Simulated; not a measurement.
# CaSiS3 (model cell, started as cubic perovskite with Si in the octahedra), mode at q = (-0.5, -0.5, -0.5) of 181.9i cm⁻¹, pattern of space group no. 74: energy from the parent against largest atomic shift, fitted and tested on a withheld row

System: CaSiS3 (model cell, started as cubic perovskite with Si in the octahedra), mode at q = (-0.5, -0.5, -0.5) of 181.9i cm⁻¹, pattern of space group no. 74, 2 Ca, 2 Si and 6 S in the cell. Cell as run: a = 6.393, b = 6.393, c = 6.393 Å, angles 90.0, 60.0, 60.0°, 10 atoms. From the study “What CaSiS3 (model cell, started as cubic perovskite with Si in the octahedra) distorts into”.

Method: DFT LDA, scalar-relativistic, plane waves, PAW; PAW set soft_1. Settings shared by all rows: cutoff 420 eV, 8×8×8 k-mesh, Methfessel-Paxton occupations, smearing width 0.2 eV. Each path keeps the symmetry of its pattern, so a lower phase may lie along a pattern not tried. A phonon run warned that its eigensolver left some bands unconverged in a pass. The starting cell was built on a prototype and not taken from a measurement, so the phase need not exist.

Results; the value marked ? is withheld:

```csv
largest atomic shift (Å),energy from the parent (meV/atom)
0,0.0
0.04,-1.0
0.08,-4.2
0.14,-13.3
0.22,-32.8
0.32,-64.6
0.45,?
0.6,-131.1
```

**Question.** Fit the rows given and predict the energy from the parent at largest atomic shift = 0.45 Å.

**Law.** Measured from the parent, where it is zero, the energy is expanded in even powers of the amplitude, as for a mode whose two signs are alike. In symbols, E = c2 u² + c4 u⁴ + c6 u⁶, with energy from the parent in meV/atom.

**Fit.** Least squares on 6 rows gives c2 = -704.438, c4 = 620.91 and c6 = 900.82.

```csv
largest atomic shift (Å),computed,fit,computed − fit
0.04,-1.0,-1.13,0.13
0.08,-4.2,-4.48,0.28
0.14,-13.3,-13.56,0.26
0.22,-32.8,-32.54,-0.26
0.32,-64.6,-64.66,0.06
0.6,-131.1,-131.10,0.00
```

The quadratic term is negative, so the parent is unstable along this mode; the fit's minimum lies at u = 0.575 Å, 132 meV/atom down.

**Prediction.** At largest atomic shift = 0.45 Å the law predicts -109.71 meV/atom. The computed value is -106.1 meV/atom, 3.61 above the prediction (3.3 % of it). The row lies between fitted rows, so this is an interpolation. The miss is 18 times the rms residual of the fit, 0.20.

So the prediction fails: the law follows the fitted rows but not this one.

Measured cost of this study's runs, whether or not they are used above (LDA, CaSiS3, cutoff 420 eV), all on 4 threads of Arm Neoverse V1, shared host:

| run | atoms | k-mesh | q-mesh | runs | wall time |
| --- | --- | --- | --- | --- | --- |
| SCF | 5 | 4×4×4 | – | 1 | 0.55 s |
| cell relaxation | 5 | 4×4×4 | – | 1 | 1.8 s |
| cell relaxation | 5 | 8×8×8 | – | 2 | 3.9 to 4.9 s each |
| DFPT phonons | 5 | 8×8×8 | – | 1 | 27 s |
| DFPT phonons | 5 | 8×8×8 | 4×4×4 | 1 | 11 min |
| SCF | 10 | 8×8×8 | – | 26 | 4 to 20 s each |
| cell relaxation | 10 | 8×8×8 | – | 3 | 29 to 78 s each |
| DFPT phonons | 10 | 8×8×8 | – | 1 | 8.3 min |
| cell relaxation | 10 | 6×6×6 | – | 1 | 13 s |
| DFPT phonons | 10 | 6×6×6 | – | 1 | 4.8 min |

[Logs are printed without paths, hosts, clocks, repeated set-up lines and the standing remarks that a program may print on its own settings, such as how far it seeks lower states.]

[Hosts, paths, dates, database ids (printed as entryN), source tags and the programs' standing remarks are cut or masked in the printed files.]
